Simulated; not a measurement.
# 1T-HgBr2 monolayer in a perpendicular field

Wanted: the out-of-plane response of the 1T-HgBr2 monolayer. A positive field points along +c.

Main program and level: unnamed code; plane-wave DFT, PBE-D3(BJ), built-in PAW (set soft_1); PAW set soft_1.

Most raw output is cut from this account.

**1. Set-up**

The cell holds 3 atoms: 2 Br and 1 Hg. Cell: a = 3.444 Å, b = 3.444 Å, c = 36.844 Å, α = 90.0°, β = 90.0°, γ = 120.0°. Vacuum lies along c.

**2. Relaxation**

The starting cell is a guess, so the in-plane lattice and the atoms are relaxed first, with the slab cut off from its images along the normal.

File input.yaml:

```yaml
crystal:
  lattice:
    - [3.443864, 0.0, 0.0]
    - [-1.721932, 2.9824737112, 0.0]
    - [0.0, 0.0, 36.8443343885]
  atoms:
    - { symbol: Br, position: [0.6666666667, 0.3333333333, 0.4600435937] }
    - { symbol: Hg, position: [0.0, 0.0, 0.5] }
    - { symbol: Br, position: [0.3333333333, 0.6666666667, 0.5399564063] }
  periodic: [true, true, false]
kpoints:
  mp_grid: { grid: [12, 12, 1] }
hamiltonian:
  xc: pbe
  dispersion: d3bj
  pseudopotentials: { kind: paw, paw: { folder: soft_1 } }
scf:
  occupations: { method: fermi_dirac, width: 0.05 }
  convergence: { dr2_threshold: 1.0e-09 }
relax:
  f_tol: 0.004
  max_steps: 90
  cell: {}
output:
  write_potential: true
  write_density: true
  volumetric_format: npy
```

The run is started by

```bash
> dft run input.yaml --threads 2 --pin off --max-ram 3072MiB --backend cpu --events-out ev --progress --plain --runs-dir out
```

Run time: 60 s. Hardware: 2 threads of Arm Neoverse V1, shared host; peak memory 0.73 GiB; 2 min of CPU time.

Step by step:

```
step  energy less that of the first step (eV)  largest force component (eV/Å)  volume (Å³)
   1                                   0.0000                          5.3531       378.44
   2                                  -1.8366                          2.2016       389.61
   3                                  -2.6629                          0.8126       427.93
   4                                  -2.9745                          0.2267       468.00
   5                                  -3.0578                          0.0214       504.03
   6                                  -3.0595                          0.0011       510.55
  7*                                  -3.0862                          0.0019       510.55
   8                                  -3.0917                          0.0151       520.65
   9                                  -3.0921                          0.0337       525.47
  10                                  -3.0923                          0.0008       526.18
 11*                                  -3.0927                          0.0008       526.18
```

Relaxation steps marked * repeat the geometry before them on a plane-wave basis chosen anew for their cell, so energy and pressure can jump there.

The run keeps the 12 symmetry operations that it works with, so distortions that break them were not tested.

```
cell as run  before  after   change
      a (Å)   3.444  4.061  +17.9 %
      b (Å)   3.444  4.061  +17.9 %
```

The atoms that moved most (Å, along periodic axes as changes of fractional coordinates times the final cell, across vacuum about the mean position):

```
atom     dx     dy      dz  length
 Br1  0.000  0.000  -0.137   0.137
 Br3  0.000  0.000   0.137   0.137
```

The relaxed structure:

```xyz
3
Lattice="4.0608 0.0000 0.0000 -2.0304 3.5168 0.0000 0.0000 0.0000 36.8443" Properties=species:S:1:pos:R:3
Br    2.0304    1.1723   16.8125
Hg    0.0000    0.0000   18.4222
Br    0.0000    2.3445   20.0318
```

Numbers from this step:

* gap on the k-mesh: 2.099 eV

The lattice constant a goes from 3.444 to 4.061 Å.

**3. Single point, field 0**

A sawtooth potential applies the field, turning back in the middle of the vacuum. With the dipole correction the typed value is the field outside the slab. The induced dipole is small, so the SCF threshold is tight.

The cell differs from the one that the last finished run ended in (c 36.844 → 21.219 Å).

File input.yaml:

```yaml
crystal:
  lattice:
    - [4.0608466451, 0.0, 0.0]
    - [-2.0304233225, 3.5167963555, 0.0]
    - [0.0, 0.0, 21.2193301569]
  atoms:
    - { symbol: Br, position: [0.6666666667, 0.3333333333, 0.4241415697] }
    - { symbol: Hg, position: [0.0, 0.0, 0.5] }
    - { symbol: Br, position: [0.3333333333, 0.6666666667, 0.5758584303] }
kpoints:
  mp_grid: { grid: [18, 18, 1] }
  band_path:
    path: [[0, 0, 0], [0.5, 0, 0], [0.33333333, 0.33333333, 0], [0, 0, 0]]
    npoints: 16
hamiltonian:
  xc: pbe
  dispersion: d3bj
  pseudopotentials: { kind: paw, paw: { folder: soft_1 } }
scf:
  occupations: { method: fermi_dirac, width: 0.02585 }
  convergence: { dr2_threshold: 1.0e-10 }
efield:
  axis: 3
  dipole_correction: true
  ramp_position: 0.97
  ramp_width: 0.06
  amplitude: 0
output:
  dos: { projected: true, e_range: [-6, 5] }
  write_potential: true
  write_density: true
  volumetric_format: npy
  elf: true
```

Elapsed: 19 s, on 2 threads; peak memory 0.6 GiB.

Numbers from this step:

```
dipole along the normal            : -6.88e-7 e·Å
gap along the path                 : 2.099 eV
smallest direct gap along the path : 2.099 eV
ionisation energy, upper face      : 6.921 eV
electron affinity, upper face      : 4.822 eV
gap, the smaller of path and mesh  : 2.099 eV
```

Running mean over a fixed 2.5 Å (it still follows the layers) of the planar mean; the ramp of the sawtooth is left out. The electron's electrostatic potential energy less the Fermi level by z:

```
z (Å)  electron's electrostatic potential energy less the Fermi level (eV)
 2.95                                                                 5.84
 3.39                                                                 5.84
 3.83                                                                 5.84
 4.13                                                                 5.84
 4.57                                                                 5.84
 5.01                                                                 5.84
 5.45                                                                 5.84
 5.89                                                                 5.83
 6.19                                                                 5.81
 6.63                                                                 5.70
 7.07                                                                 5.25
 7.52                                                                 3.87
 7.96                                                                 1.86
 8.40                                                                0.138
 8.69                                                               -0.799
 9.14                                                                -2.51
 9.58                                                                -4.20
10.02                                                                -4.64
10.46                                                                -4.09
10.76                                                                -4.09
11.20                                                                -4.64
11.64                                                                -4.20
12.08                                                                -2.51
12.53                                                               -0.799
12.82                                                                0.138
13.26                                                                 1.86
13.70                                                                 3.87
14.15                                                                 5.25
14.59                                                                 5.70
15.03                                                                 5.81
15.33                                                                 5.83
15.77                                                                 5.84
16.21                                                                 5.84
16.65                                                                 5.84
17.09                                                                 5.84
17.39                                                                 5.84
17.83                                                                 5.84
18.27                                                                 5.84
```

The density of states has structure finer than the step of the table below, so its rows give means over 0.2 eV, whole bins alone (the curve runs from -6 to 3.02 eV). Peaks (eV: height): -4.90: 19.4, -2.69: 9.90, -2.06: 7.75, -1.56: 9.90, -1.37: 16.4, -1.23: 9.51, 1.72: 9.69.

The density of states by energy, zero at the Fermi level of the run, which the smearing sets inside the gap; means over each step:

```
energy (eV)  density of states (states/eV a cell)
       -5.2                                     0
       -5.0                                  5.43
       -4.8                                  3.81
       -4.6                                  1.05
       -4.4                                     0
       -4.2                                     0
       -4.0                                     0
       -3.8                                  1.30
       -3.6                                  1.75
       -3.4                                  2.25
       -3.2                                  1.97
       -3.0                                  2.74
       -2.8                                  4.45
       -2.6                                  5.98
       -2.4                                  3.43
       -2.2                                  3.33
       -2.0                                  2.78
       -1.8                                 0.504
       -1.6                                  6.46
       -1.4                                  8.36
       -1.2                                  4.59
       -1.0                                 0.185
       -0.8                                     0
       -0.6                                     0
       -0.4                                     0
       -0.2                                     0
        0.0                                     0
        0.2                                     0
        0.4                                     0
        0.6                                     0
        0.8                                     0
        1.0                                0.0799
        1.2                                 0.511
        1.4                                  2.35
        1.6                                  5.51
        1.8                                  1.63
        2.0                                     0
```

Projected DOS per atom over height of the atomic layer and energy from the Fermi level. Layers: Br Hg Br from below.

Ten even steps from '_' (0.00 states/eV) to '@' (2.90 states/eV), each cell a mean:
```
______
______
______
--##--
__..__
______
______
______
______
______
@@::@@
++..++
++__++
##__##
++__++
--__--
::__::
______
__..__
--**--
______
______
```
Columns: height of the atomic layer (Å) from 9 to 12.2; rows upwards: energy from the Fermi level (eV) from -5.96 to 2.95.

Electronic bands along the path, in eV, zero at the Fermi level of the run, which the smearing sets inside the gap:

```
  point  band 14  band 15  band 16  band 17  band 18  band 19  band 20  band 21
      Γ    -1.82    -1.82    -1.08    -1.08     1.02     3.99     5.50     5.55
halfway    -2.30    -2.19    -1.67    -1.18     1.65     4.80     5.95     6.18
      M    -2.70    -2.62    -1.37    -1.21     1.27     4.71     6.69     7.15
halfway    -2.92    -2.75    -1.49    -1.39     1.55     5.34     6.50     7.02
      K    -3.22    -3.10    -1.53    -1.53     1.74     6.01     6.01     7.57
halfway    -2.74    -2.16    -1.50    -1.45     1.74     5.39     5.67     6.42
      Γ    -1.82    -1.82    -1.08    -1.08     1.02     3.99     5.50     5.55
```

Valence density in the ca plane at fractional y = 0.000, with atoms of Hg within 0.2 Å of it. It is the smooth field of the valence electrons, not physical close to the nuclei.

Ten steps, logarithmic in the rise over the least value, from '0' (0 e/Å³) to '9' (15 e/Å³), each cell a mean:
```
00000000000000000000025899731000000000000000
00000000000000000000013677521000000000000000
00000000000000000000112333211100000000000000
00000000000000000011111111111110000000000000
00000000000000000012221100112211000000000000
00000000000000000012221100112211000000000000
00000000000000000011211111111111000000000000
00000000000000000001111222111110000000000000
00000000000000000000112455321000000000000000
00000000000000000000024788631000000000000000
00000000000000000000126899741000000000000000
```
Columns run along c (16.0 Å, from fractional 0.09 to 0.84 of the cell), rows up along a (4.1 Å). Atoms in or near the plane, at fractional coordinates: Hg at (0.50, 0.00).

ELF in the ca plane at fractional y = 0.000, with atoms of Hg within 0.2 Å of it. It is the smooth field of the valence electrons, not physical close to the nuclei.

Ten even steps from '0' (0.00) to '9' (0.77), each cell a mean:
```
00000000000000000000135687642000000000000000
00000000000000000001123565421110000000000000
00000000000000001234322343223443100000000000
00000000000000013578752121246876420000000000
00000000000000024799985101379998631000000000
00000000000000125799985201379998631000000000
00000000000000024689873111258987531000000000
00000000000000002456532222224664310000000000
00000000000000000112223455322221000000000000
00000000000000000000124666531100000000000000
00000000000000000000135698642100000000000000
```
Columns run along c (16.0 Å, from fractional 0.09 to 0.84 of the cell), rows up along a (4.1 Å). Atoms in or near the plane, at fractional coordinates: Hg at (0.50, 0.00).

Electrostatic potential energy in the ca plane at fractional y = 0.000, with atoms of Hg within 0.2 Å of it. With pseudopotentials it is smooth inside the atoms' cores, unlike the true potential.

Ten even steps from '0' (-33 eV) to '9' (3 eV), each cell a mean:
```
99999999999999999999971000058999999999999999
99999999999999999999985100278999999999999999
99999999999999999999988655789999999999999999
99999999999999999999998888899999999999999999
99999999999999999998889999998889999999999999
99999999999999999998889999988889999999999999
99999999999999999998889999998899999999999999
99999999999999999999998777889999999999999999
99999999999999999999986312589999999999999999
99999999999999999999973000068999999999999999
99999999999999999999971000048999999999999999
```
Columns run along c (16.0 Å, from fractional 0.09 to 0.84 of the cell; values clipped at the 3rd and 97th percentile), rows up along a (4.1 Å). Atoms in or near the plane, at fractional coordinates: Hg at (0.50, 0.00).

The gap is 2.10 eV, with the valence edge 6.92 eV and the conduction edge 4.82 eV under the upper vacuum level. Spin-orbit coupling, left out in this run, matters for the bands of elements this heavy.

**4. Atoms held, field 0.1 V/Å**

input.yaml, as its differences from that of step 3:

```diff
@@ -24,7 +24,6 @@
   dipole_correction: true
-  ramp_position: 0.97
-  ramp_width: 0.06
-  amplitude: 0
+  ramp_position: 0.9482
+  ramp_width: 0.1037
+  amplitude: 0.1
 output:
-  dos: { projected: true, e_range: [-6, 5] }
   write_potential: true
@@ -32,2 +31 @@
   volumetric_format: npy
-  elf: true
```

It took 18 s on 2 threads; peak memory 0.59 GiB; 36 s of CPU time.

The dipole is 0.0380 e·Å, and the gap 2.099 eV.

**5. Atoms held, field -0.1 V/Å**

input.yaml, as its differences from that of step 4:

```diff
@@ -26,3 +26,3 @@
   ramp_width: 0.1037
-  amplitude: 0.1
+  amplitude: -0.1
 output:
```

Wall time 18 s (2 threads); peak memory 0.59 GiB; 36 s of CPU time.

The dipole is -0.0380 e·Å, and the gap 2.099 eV.

**6. Response, atoms held**

This step: plane-wave DFT, PBE-D3(BJ), built-in PAW (set soft_1); response to a field along the normal, atoms held; PAW set soft_1.

The dipoles give the slope, and the difference of two potentials shows where the field is screened.

Numbers from this step:

```
equivalent conductor thickness p/(ε₀AE) : 4.816 Å
distance between the outer atoms        : 3.219 Å
```

Dipole of the cell against applied field:

```
applied field (V/Å)  dipole of the cell (e·Å)
            -0.1000                   -0.0380
             0.0000                   -6.9e-7
             0.1000                    0.0380
```

Local field over the applied field, running mean. From the potentials at -0.1 and 0.1 V/Å; running mean over 2.5 Å. Table of local field over applied field by z:

```
z (Å)  local field over applied field
 4.13                           1.000
 4.42                           0.999
 4.86                           0.998
 5.16                           0.997
 5.60                           0.991
 5.89                           0.982
 6.19                           0.965
 6.63                           0.916
 6.93                           0.859
 7.22                           0.783
 7.66                           0.644
 7.96                           0.544
 8.40                           0.394
 8.69                           0.302
 8.99                           0.227
 9.43                           0.155
 9.73                           0.132
10.02                           0.120
10.46                           0.110
10.76                           0.110
11.20                           0.120
11.49                           0.132
11.79                           0.155
12.23                           0.227
12.53                           0.302
12.82                           0.394
13.26                           0.544
13.56                           0.644
14.00                           0.783
14.29                           0.859
14.59                           0.916
15.03                           0.965
15.33                           0.982
15.62                           0.991
16.06                           0.997
16.36                           0.998
16.80                           0.999
17.09                           1.000
```

Electrons, planar mean, per unit field. The induced electron density by z:

z (Å), induced electron density (e/Å³ per V/Å) and a bar from the least value:
```
     4.13    0.00000 ###############
     4.42    0.00000 ###############
     4.86    0.00001 ###############
     5.16    0.00001 ###############
     5.60    0.00004 ###############
     5.89    0.00008 ###############
     6.19    0.00016 ################
     6.63    0.00041 #################
     6.93    0.00075 ##################
     7.22    0.00132 #####################
     7.66    0.00265 ###########################
     7.96    0.00341 ##############################
     8.40    0.00263 ###########################
     8.69    0.00146 #####################
     8.99    0.00093 ###################
     9.43    0.00038 #################
     9.73   -0.00036 #############
    10.02   -0.00065 ############
    10.46   -0.00040 #############
    10.76    0.00040 #################
    11.20    0.00065 ##################
    11.49    0.00036 #################
    11.79   -0.00038 #############
    12.23   -0.00093 ###########
    12.53   -0.00146 #########
    12.82   -0.00263 ###
    13.26   -0.00341 
    13.56   -0.00265 ###
    14.00   -0.00132 #########
    14.29   -0.00075 ############
    14.59   -0.00041 #############
    15.03   -0.00016 ##############
    15.33   -0.00008 ###############
    15.62   -0.00004 ###############
    16.06   -0.00001 ###############
    16.36   -0.00001 ###############
    16.80    0.00000 ###############
    17.09    0.00000 ###############
```

The smaller of the gaps on the path and on the k-mesh, counted as 0 under 0.03 eV. The gap stays at 2.10 eV for applied field from -0.1 to 0.1 V/Å.

By hand: between -0.1 and 0.1 V/Å the dipole changes by 0.07603 e·Å, a slope of 0.3801 e·Å²/V. A perfect conductor of thickness t has p = ε₀AEt, so t = 180.95 × 0.3801 / 14.281 = 4.82 Å (e/ε₀ = 180.95 V·Å, A in Å²).

The induced dipole is that of a conductor 4.82 Å thick.

**7. What came out**

```json
{
 "gap without field": "2.10 eV",
 "ionisation energy, upper face": "6.92 eV",
 "electron affinity, upper face": "4.82 eV",
 "equivalent conductor thickness, atoms held": "4.82 Å"
}
```

The induced dipole equals that of a perfect conductor 4.82 Å thick, while the outer atoms lie 3.22 Å apart; an out-of-plane ε follows only once a thickness t is chosen, by 1 − 1/ε = 4.82 Å / t. The gap stays within 0.01 eV of 2.10 eV over the fields run, up to 0.1 V/Å in size. Semilocal functionals give gaps that are too small, and excitons are not included. Spin-orbit coupling is left out, which matters for the bands of elements this heavy.

[Logs are printed without paths, hosts, clocks, repeated set-up lines and the standing remarks that a program may print on its own settings, such as how far it seeks lower states.]

[Hosts, paths, dates, database ids (printed as entryN), source tags and the programs' standing remarks are cut or masked in the printed files.]

[Maps of the electrostatic potential energy from the program leave out the sawtooth potential of an applied field or a dipole correction, so their vacuum need not be flat; planar profiles and work functions include it.]
